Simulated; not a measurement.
# Resistivity from frozen vibrations: Cu(111) with 4 thermally displaced layers, 2x2, part 2 of 2

Wanted: the phonon-limited resistivity of Cu at 80 K by the Landauer route. The measured value for the pure metal at this temperature is 0.215 µΩ cm (CRC Handbook of Chemistry and Physics, 84th ed., 2003, Electrical Resistivity of Pure Metals).

unnamed code; plane-wave DFT, PBE, PAW files; ballistic transport by layer matching (Landauer), zero bias; PAW set soft_1.

So far. Step 2 (With 4 displaced layers): Over the solved energies the transmission per spin lies between 3.18 and 3.18, out of 3.21 channels of the lead on average (up to 3.21).

### 3. With 8 displaced layers

Each atom of 8 layers is moved at random, by amounts drawn from a normal law 0.0473 Å wide in each direction from the Debye model (343 K) at 80 K. A fresh draw is used; the growth of the resistance with length is what counts.

System of this step: Cu(111) with 8 thermally displaced layers, 2x2. The cell holds 56 atoms: 56 Cu. Cell: a = 5.112 Å, b = 5.112 Å, c = 29.257 Å, α = 87.5°, β = 92.5°, γ = 120.0°. It derives from Cu. Regions: lead, 24 atoms (24 Cu); scattering region, 32 atoms (32 Cu). The structure is stacked along c, and the current runs across the ab planes.

input.yaml

```yaml
crystal:
  lattice:
    - [5.1123254594, 0.0, 0.0]
    - [-2.5561627297, 4.4274037203, 0.0]
    - [-1.2780813649, 0.73790062, 29.2193738075]
  atoms:
    - { symbol: Cu, position: [0.005952381, 0.994047619, 0.0357142857] }
    - { symbol: Cu, position: [0.005952381, 0.494047619, 0.0357142857] }
    - { symbol: Cu, position: [0.505952381, 0.994047619, 0.0357142857] }
    - { symbol: Cu, position: [0.505952381, 0.494047619, 0.0357142857] }
    - { symbol: Cu, position: [0.1845238095, 0.3154761905, 0.1071428571] }
    - { symbol: Cu, position: [0.1845238095, 0.8154761905, 0.1071428571] }
    - { symbol: Cu, position: [0.6845238095, 0.3154761905, 0.1071428571] }
    - { symbol: Cu, position: [0.6845238095, 0.8154761905, 0.1071428571] }
    - { symbol: Cu, position: [0.3630952381, 0.1369047619, 0.1785714286] }
    - { symbol: Cu, position: [0.3630952381, 0.6369047619, 0.1785714286] }
    - { symbol: Cu, position: [0.8630952381, 0.1369047619, 0.1785714286] }
    - { symbol: Cu, position: [0.8630952381, 0.6369047619, 0.1785714286] }
    - { symbol: Cu, position: [0.0412930659, 0.9643310473, 0.2493843008] }
    - { symbol: Cu, position: [0.050819375, 0.4689515807, 0.2491186504] }
    - { symbol: Cu, position: [0.5620262714, 0.9753792329, 0.2517478282] }
    - { symbol: Cu, position: [0.5589274359, 0.4694495181, 0.2536518805] }
    - { symbol: Cu, position: [0.2221327292, 0.2796213659, 0.3224054788] }
    - { symbol: Cu, position: [0.2032902444, 0.7633964467, 0.3199999035] }
    - { symbol: Cu, position: [0.7258009815, 0.2852336416, 0.3189399925] }
    - { symbol: Cu, position: [0.7010606677, 0.7764330905, 0.3211239593] }
    - { symbol: Cu, position: [0.402274227, 0.1080356459, 0.3948475966] }
    - { symbol: Cu, position: [0.4039262888, 0.6080357851, 0.3910831458] }
    - { symbol: Cu, position: [0.8893615519, 0.1035364449, 0.3939337577] }
    - { symbol: Cu, position: [0.9089129197, 0.6073152305, 0.3941273398] }
    - { symbol: Cu, position: [0.0753145455, 0.9040862614, 0.4630965197] }
    - { symbol: Cu, position: [0.084375784, 0.4294057252, 0.4618364416] }
    - { symbol: Cu, position: [0.5858326866, 0.9179906499, 0.4639092349] }
    - { symbol: Cu, position: [0.5835358659, 0.4310195927, 0.4619643653] }
    - { symbol: Cu, position: [0.2653219092, 0.2450819844, 0.5344657295] }
    - { symbol: Cu, position: [0.2415457197, 0.720855687, 0.5346652795] }
    - { symbol: Cu, position: [0.7537580255, 0.2365563714, 0.5351829737] }
    - { symbol: Cu, position: [0.7551278074, 0.744289278, 0.5373675031] }
    - { symbol: Cu, position: [0.4330492051, 0.0625516995, 0.6080153495] }
    - { symbol: Cu, position: [0.4520553238, 0.5616737374, 0.6079735946] }
    - { symbol: Cu, position: [0.9272910438, 0.0796816045, 0.6082109202] }
    - { symbol: Cu, position: [0.9462654964, 0.5651263559, 0.6054537146] }
    - { symbol: Cu, position: [0.1250922221, 0.8951941586, 0.6771670074] }
    - { symbol: Cu, position: [0.1018133494, 0.3917522858, 0.6782938095] }
    - { symbol: Cu, position: [0.6338524752, 0.8804811173, 0.6777152685] }
    - { symbol: Cu, position: [0.6029299844, 0.3693452047, 0.677131294] }
    - { symbol: Cu, position: [0.3060235067, 0.2070931431, 0.7490145381] }
    - { symbol: Cu, position: [0.2831720171, 0.7143610216, 0.7510663042] }
    - { symbol: Cu, position: [0.7920430785, 0.2040902595, 0.7504949075] }
    - { symbol: Cu, position: [0.7917280262, 0.7008866202, 0.7510080482] }
    - { symbol: Cu, position: [0.4702380952, 0.0297619048, 0.8214285714] }
    - { symbol: Cu, position: [0.4702380952, 0.5297619048, 0.8214285714] }
    - { symbol: Cu, position: [0.9702380952, 0.0297619048, 0.8214285714] }
    - { symbol: Cu, position: [0.9702380952, 0.5297619048, 0.8214285714] }
    - { symbol: Cu, position: [0.1488095238, 0.8511904762, 0.8928571429] }
    - { symbol: Cu, position: [0.1488095238, 0.3511904762, 0.8928571429] }
    - { symbol: Cu, position: [0.6488095238, 0.8511904762, 0.8928571429] }
    - { symbol: Cu, position: [0.6488095238, 0.3511904762, 0.8928571429] }
    - { symbol: Cu, position: [0.3273809524, 0.1726190476, 0.9642857143] }
    - { symbol: Cu, position: [0.3273809524, 0.6726190476, 0.9642857143] }
    - { symbol: Cu, position: [0.8273809524, 0.1726190476, 0.9642857143] }
    - { symbol: Cu, position: [0.8273809524, 0.6726190476, 0.9642857143] }
kpoints:
  mp_grid: { grid: [5, 5, 1] }
hamiltonian:
  xc: pbe
  pseudopotentials: { kind: paw, paw: { folder: soft_1 } }
scf:
  occupations: { method: fermi_dirac, width: 0.1 }
output:
  transmission:
    leads: [[0, 4]]
    kmesh: [10, 10]
    e_range: [-0.05, 0.05]
    de: 0.05
  write_potential: true
  write_density: true
  volumetric_format: npy
```

Command:

```sh
$ dft run input.yaml --threads 4 --pin off --max-ram 15360MiB --backend cpu --events-out ev --progress --plain --runs-dir out
```

Numbers of over 12 decimals in the logs are rounded to 6 here.

What it wrote:

```text
[...]
Crystal: 56 atoms, lattice volume = 661.361 Å³
Basis set: ecut = 420 eV, 12983 PW (Γ)
Bands: 639, of which v1, the nominal top of the filled ones, is band 532 counted from 1 (531 counted from 0)
Symmetry: 1 space group operations
[...]
k-points: 13 of 25 (time reversal used)
[...]
SCF iter   1: F=—  HF=-371060.827893 eV  |F-HF|=—  |Δ(HF+E_count)|=         —  Δρ=2.67e-1  dr2=2.83e2  ethr=3.10e-3  ⟨swp⟩=5.1  Hψ=25561  notcnv=0  defer=22
[...]
SCF iter  12: F=-371009.575681 eV  HF=-371009.575681 eV  |F-HF|=1.01e-8  |Δ(HF+E_count)|=   1.43e-8  Δρ=1.27e-6  dr2=1.91e-8  ethr=9.40e-12  ⟨swp⟩=7.0  Hψ=28816  notcnv=0
SCF 1 converged in 12 iterations: F = -371009.575681 eV  dr2 = 1.91e-8
[...]
transmission: 231 of 2288 steps passed
transmission: 459 of 2288 steps passed
[...]
transmission: 2288 of 2288 steps passed
SCF converged after 12 iterations
Free energy (F): -371009.575681 eV
[...]
Internal energy: -371008.861689 eV  (E = F + TS)
E sigma→0 (E₀):  -371009.218685 eV
Entropy (-TS):   -0.713993 eV (-12.750 meV/atom)
Fermi energy:    16.339263 eV
[...]
--- Band table (eV; the first three rows and the last of 13) ---
  k-point 0: bands = [... 528 lower, 16.3088, 16.6156, 16.6406, 16.8638, 16.8749, 16.9198, 16.9310, 17.1025, ... 103 higher]
  k-point 1: bands = [... 528 lower, 16.0845, 16.2034, 16.2160, 16.2315, 16.3191, 16.4201, 16.4471, 16.5205, ... 103 higher]
  k-point 2: bands = [... 528 lower, 16.1254, 16.1564, 16.1888, 16.2810, 16.3157, 16.4239, 16.5826, 16.6089, ... 103 higher]
  k-point 12: bands = [... 528 lower, 15.6366, 15.7139, 16.0253, 16.3909, 16.5216, 16.7599, 16.7883, 16.9706, ... 103 higher]
--- Transmission ---
  basis      : 199 plane waves across, 44 finite elements along
  points     : 52, standing for a mesh of 10 x 10
[...]
channels       : 3.210000e0 a spin
[...]
junction   : crystal 0 to crystal 0, 0.70 to 27.83 Å
    transmission   : 3.151996e0 a spin
[...]
```

It took 16 min on 4 threads of Arm Neoverse V1, shared host; peak memory 8.4 GiB.

Numbers from this step:

| Quantity | Value |
| --- | --- |
| free energy | -371009.5757 eV |
| energy at zero smearing | -371009.2187 eV |
| transmission per spin nearest the Fermi level | 3.152 |
| step of the lead's potential | 2 meV |

Per spin. The transmission, zone mean by energy, zero at the Fermi level:

| energy (eV) | transmission, zone mean |
| --- | --- |
| -0.0500 | 3.14 |
| 0.0000 | 3.15 |
| 0.0500 | 3.16 |

Over the solved energies the transmission per spin lies between 3.14 and 3.16, out of 3.21 channels of the lead on average (up to 3.21).

### 4. With 12 displaced layers

Each atom of 12 layers is moved at random, by amounts drawn from a normal law 0.0473 Å wide in each direction from the Debye model (343 K) at 80 K. A fresh draw is used; the growth of the resistance with length is what counts.

System of this step: Cu(111) with 12 thermally displaced layers, 2x2. The cell holds 72 atoms: 72 Cu. Its edges and angles: a = 5.112 Å, b = 5.112 Å, c = 37.568 Å, α = 90.0°, β = 90.0°, γ = 120.0°. It derives from Cu. Regions: lead, 24 atoms (24 Cu); scattering region, 48 atoms (48 Cu). The structure is stacked along c, and the current runs across the ab planes.

input.yaml

```yaml
crystal:
  lattice:
    - [5.1123254594, 0.0, 0.0]
    - [-2.5561627297, 4.4274037203, 0.0]
    - [0.0, 0.0, 37.567766324]
  atoms:
    - { symbol: Cu, position: [0.0, 0.0, 0.0277777778] }
    - { symbol: Cu, position: [0.0, 0.5, 0.0277777778] }
    - { symbol: Cu, position: [0.5, 0.0, 0.0277777778] }
    - { symbol: Cu, position: [0.5, 0.5, 0.0277777778] }
    - { symbol: Cu, position: [0.1666666667, 0.3333333333, 0.0833333333] }
    - { symbol: Cu, position: [0.1666666667, 0.8333333333, 0.0833333333] }
    - { symbol: Cu, position: [0.6666666667, 0.3333333333, 0.0833333333] }
    - { symbol: Cu, position: [0.6666666667, 0.8333333333, 0.0833333333] }
    - { symbol: Cu, position: [0.3333333333, 0.1666666667, 0.1388888889] }
    - { symbol: Cu, position: [0.3333333333, 0.6666666667, 0.1388888889] }
    - { symbol: Cu, position: [0.8333333333, 0.1666666667, 0.1388888889] }
    - { symbol: Cu, position: [0.8333333333, 0.6666666667, 0.1388888889] }
    - { symbol: Cu, position: [0.9735264131, 0.9862202243, 0.1940615583] }
    - { symbol: Cu, position: [0.992772436, 0.4875538136, 0.1948585805] }
    - { symbol: Cu, position: [0.5121835388, 0.0048217505, 0.1947273146] }
    - { symbol: Cu, position: [0.5098295078, 0.5043235685, 0.1930052271] }
    - { symbol: Cu, position: [0.1716935524, 0.347137718, 0.2485669539] }
    - { symbol: Cu, position: [0.1651635225, 0.8291735719, 0.248868653] }
    - { symbol: Cu, position: [0.6578420294, 0.3344132568, 0.2503972893] }
    - { symbol: Cu, position: [0.6617983665, 0.817875019, 0.2496362336] }
    - { symbol: Cu, position: [0.3415946802, 0.176788108, 0.3064028061] }
    - { symbol: Cu, position: [0.3468966, 0.678395136, 0.3065935627] }
    - { symbol: Cu, position: [0.826096514, 0.1672871269, 0.3046571172] }
    - { symbol: Cu, position: [0.8023015325, 0.6486978415, 0.3081872522] }
    - { symbol: Cu, position: [0.9776720985, 0.9760317549, 0.3603742957] }
    - { symbol: Cu, position: [0.0138343668, 0.4995193989, 0.3616252295] }
    - { symbol: Cu, position: [0.4970525768, 0.9991102758, 0.3627068808] }
    - { symbol: Cu, position: [0.5069081738, 0.4990779647, 0.3622344069] }
    - { symbol: Cu, position: [0.175442494, 0.3309904331, 0.4170068017] }
    - { symbol: Cu, position: [0.1654472518, 0.8261891997, 0.418116587] }
    - { symbol: Cu, position: [0.6618090382, 0.3267111624, 0.4145554372] }
    - { symbol: Cu, position: [0.6631051785, 0.849640218, 0.4152303727] }
    - { symbol: Cu, position: [0.3353476877, 0.1627418491, 0.4728664118] }
    - { symbol: Cu, position: [0.3347600542, 0.6583681271, 0.47185452] }
    - { symbol: Cu, position: [0.8348654217, 0.1678911902, 0.4721863045] }
    - { symbol: Cu, position: [0.8337973593, 0.6733950949, 0.4738815562] }
    - { symbol: Cu, position: [0.0010478543, 0.992087856, 0.5282766086] }
    - { symbol: Cu, position: [0.003033116, 0.504934843, 0.5301019791] }
    - { symbol: Cu, position: [0.497957769, 0.9998770432, 0.5266607716] }
    - { symbol: Cu, position: [0.4942828216, 0.4939157424, 0.5297933047] }
    - { symbol: Cu, position: [0.1664239019, 0.3272194898, 0.5857641497] }
    - { symbol: Cu, position: [0.1589743848, 0.8425402806, 0.5846136352] }
    - { symbol: Cu, position: [0.6705843194, 0.330541598, 0.5831703168] }
    - { symbol: Cu, position: [0.667688605, 0.8417365232, 0.5803992707] }
    - { symbol: Cu, position: [0.3294124646, 0.168290961, 0.6381567153] }
    - { symbol: Cu, position: [0.3152083781, 0.6640708098, 0.6379375018] }
    - { symbol: Cu, position: [0.8482112798, 0.1816050116, 0.6389762967] }
    - { symbol: Cu, position: [0.8143787855, 0.6645693668, 0.6377246389] }
    - { symbol: Cu, position: [0.015354914, 0.0180818019, 0.6948443507] }
    - { symbol: Cu, position: [0.0269374336, 0.5161907072, 0.6953219581] }
    - { symbol: Cu, position: [0.4931524452, 0.002233027, 0.6927572847] }
    - { symbol: Cu, position: [0.5119313479, 0.5025520693, 0.696332772] }
    - { symbol: Cu, position: [0.1609131985, 0.3140454735, 0.7509923426] }
    - { symbol: Cu, position: [0.1862844204, 0.852673967, 0.7489596204] }
    - { symbol: Cu, position: [0.6606183865, 0.3355986509, 0.7488554048] }
    - { symbol: Cu, position: [0.6501717812, 0.8231500159, 0.753438957] }
    - { symbol: Cu, position: [0.3239472863, 0.1571415341, 0.8051375465] }
    - { symbol: Cu, position: [0.3418441597, 0.6816040061, 0.8068784833] }
    - { symbol: Cu, position: [0.8423794969, 0.1682398773, 0.8058819479] }
    - { symbol: Cu, position: [0.8208635045, 0.6516551286, 0.8082507869] }
    - { symbol: Cu, position: [0.0, 0.0, 0.8611111111] }
    - { symbol: Cu, position: [0.0, 0.5, 0.8611111111] }
    - { symbol: Cu, position: [0.5, 0.0, 0.8611111111] }
    - { symbol: Cu, position: [0.5, 0.5, 0.8611111111] }
    - { symbol: Cu, position: [0.1666666667, 0.3333333333, 0.9166666667] }
    - { symbol: Cu, position: [0.1666666667, 0.8333333333, 0.9166666667] }
    - { symbol: Cu, position: [0.6666666667, 0.3333333333, 0.9166666667] }
    - { symbol: Cu, position: [0.6666666667, 0.8333333333, 0.9166666667] }
    - { symbol: Cu, position: [0.3333333333, 0.1666666667, 0.9722222222] }
    - { symbol: Cu, position: [0.3333333333, 0.6666666667, 0.9722222222] }
    - { symbol: Cu, position: [0.8333333333, 0.1666666667, 0.9722222222] }
    - { symbol: Cu, position: [0.8333333333, 0.6666666667, 0.9722222222] }
kpoints:
  mp_grid: { grid: [5, 5, 1] }
hamiltonian:
  xc: pbe
  pseudopotentials: { kind: paw, paw: { folder: soft_1 } }
scf:
  occupations: { method: fermi_dirac, width: 0.1 }
output:
  transmission:
    leads: [[0, 4]]
    kmesh: [10, 10]
    e_range: [-0.05, 0.05]
    de: 0.05
  write_potential: true
  write_density: true
  volumetric_format: npy
```

What it wrote:

```text
[...]
Crystal: 72 atoms, lattice volume = 850.321 Å³
Basis set: ecut = 420 eV, 16727 PW (Γ)
Bands: 821, of which v1, the nominal top of the filled ones, is band 684 counted from 1 (683 counted from 0)
Symmetry: 1 space group operations
[...]
k-points: 13 of 25 (time reversal used)
[...]
SCF iter   1: F=—  HF=-477077.821566 eV  |F-HF|=—  |Δ(HF+E_count)|=         —  Δρ=2.67e-1  dr2=3.64e2  ethr=3.10e-3  ⟨swp⟩=4.8  Hψ=32293  notcnv=0  defer=46
[...]
SCF iter  12: F=-477012.093487 eV  HF=-477012.093487 eV  |F-HF|=3.24e-8  |Δ(HF+E_count)|=   6.58e-9  Δρ=1.97e-6  dr2=4.10e-8  ethr=7.31e-12  ⟨swp⟩=7.0  Hψ=37240  notcnv=0
SCF 1 converged in 12 iterations: F = -477012.093487 eV  dr2 = 4.10e-8
[...]
transmission: 302 of 3016 steps passed
transmission: 606 of 3016 steps passed
[...]
transmission: 3016 of 3016 steps passed
SCF converged after 12 iterations
Free energy (F): -477012.093487 eV
[...]
Internal energy: -477011.253112 eV  (E = F + TS)
E sigma→0 (E₀):  -477011.673300 eV
Entropy (-TS):   -0.840374 eV (-11.672 meV/atom)
Fermi energy:    16.320459 eV
[...]
--- Band table (eV; the first three rows and the last of 13) ---
  k-point 0: bands = [... 680 lower, 16.3624, 16.7928, 16.7999, 16.8126, 16.8174, 16.8346, 16.8417, 17.1231, ... 133 higher]
  k-point 1: bands = [... 680 lower, 16.0047, 16.1467, 16.1839, 16.3178, 16.3464, 16.4395, 16.4724, 16.4854, ... 133 higher]
  k-point 2: bands = [... 680 lower, 16.1281, 16.1535, 16.2175, 16.2518, 16.3247, 16.3475, 16.3699, 16.4530, ... 133 higher]
  k-point 12: bands = [... 680 lower, 15.8378, 15.9776, 15.9850, 16.3330, 16.3437, 16.8133, 16.8185, 16.9452, ... 133 higher]
--- Transmission ---
  basis      : 199 plane waves across, 58 finite elements along
  points     : 52, standing for a mesh of 10 x 10
[...]
channels       : 3.210000e0 a spin
[...]
junction   : crystal 0 to crystal 0, 0.70 to 36.18 Å
    transmission   : 3.088080e0 a spin
[...]
```

The job ended after 30 min (4 threads; peak memory 7.4 GiB; 1.9 h of CPU time).

Numbers from this step:

```
free energy                                   : -477012.0935 eV
energy at zero smearing                       : -477011.6733 eV
Fermi energy                                  : 16.32 eV
transmission per spin nearest the Fermi level : 3.088
step of the lead's potential                  : 1.5 meV
```

Per spin. Table of transmission, zone mean by energy, zero at the Fermi level:

```csv
energy (eV),"transmission, zone mean"
-0.0500,3.07
0.0000,3.09
0.0500,3.08
```

Over the solved energies the transmission per spin lies between 3.07 and 3.09, out of 3.21 channels of the lead on average (up to 3.21).

### 5. Resistance against length

This step: plane-wave DFT, PBE, PAW files; ballistic transport by layer matching (Landauer), zero bias; resistivity from the slope of the area resistance; PAW set soft_1.

This step gave:

```
resistivity           : 1.789 µΩ cm
intercept             : -0.008293 fΩ m²
scatter about the fit : 0.002738 fΩ m²
```

Resistance, by row:

```
run  length (Å)      T  channels N  RA (fΩ m²)
 n4       8.348   3.18        3.21    0.008575
 n8        16.7  3.149        3.21      0.0177
n12       25.05   3.08        3.21     0.03844
```

Area resistance against length of the displaced region:

| length of the displaced region (Å) | area resistance (fΩ m²) |
| --- | --- |
| 8.35 | 0.00857 |
| 16.70 | 0.0177 |
| 25.05 | 0.0384 |

The area resistance goes from 0.0086 to 0.038 fΩ m² between 8.3 and 25.0 Å, a slope of 1.8 µΩ cm.

By hand from the end points: (0.03844 − 0.008575) fΩ m² / (25.05 − 8.35) Å = 1.8 µΩ cm, since 1 fΩ m² per Å is 1000 µΩ cm.

### 6. Results

```json
{"resistivity from the slope": "1.79 µΩ cm", "area resistance over 8.35 Å": "0.00857 fΩ m²", "area resistance over 16.7 Å": "0.0177 fΩ m²", "area resistance over 25.0 Å": "0.0384 fΩ m²"}
```

In words: The slope gives 1.8 µΩ cm. The points scatter by 0.0027 fΩ m² about the line, with one random draw a length in a 2x2 cell, so the slope is a rough value. The mean square of the displacements drawn is 0.78, 0.91 and 1.0 of the nominal one at the three lengths; with each resistance scaled back by that, the slope is 1.6 µΩ cm, the value used below. Read with a model of isotropic scattering on a spherical Fermi surface and the lead's 1.1×10¹⁵ S/m², this slope means a mean free path near 536 Å; over these lengths the model's slope is 1.25 times its bulk resistivity, which would be 1.3 µΩ cm. This far under the Debye temperature the model doesn't describe a real metal: frozen displacements count zero-point motion as scattering and turn electrons through all angles, while in the metal the short-wave phonons freeze out. The measured value is 0.215 µΩ cm (CRC Handbook of Chemistry and Physics, 84th ed., 2003, Electrical Resistivity of Pure Metals); the scaled slope is 7.4 times that and the corrected value 5.9: clearly high.

[Logs are printed without paths, hosts, clocks, repeated set-up lines and the standing remarks that a program may print on its own settings, such as how far it seeks lower states.]

[Hosts, paths, dates, database ids (printed as entryN), source tags and the programs' standing remarks are cut or masked in the printed files.]
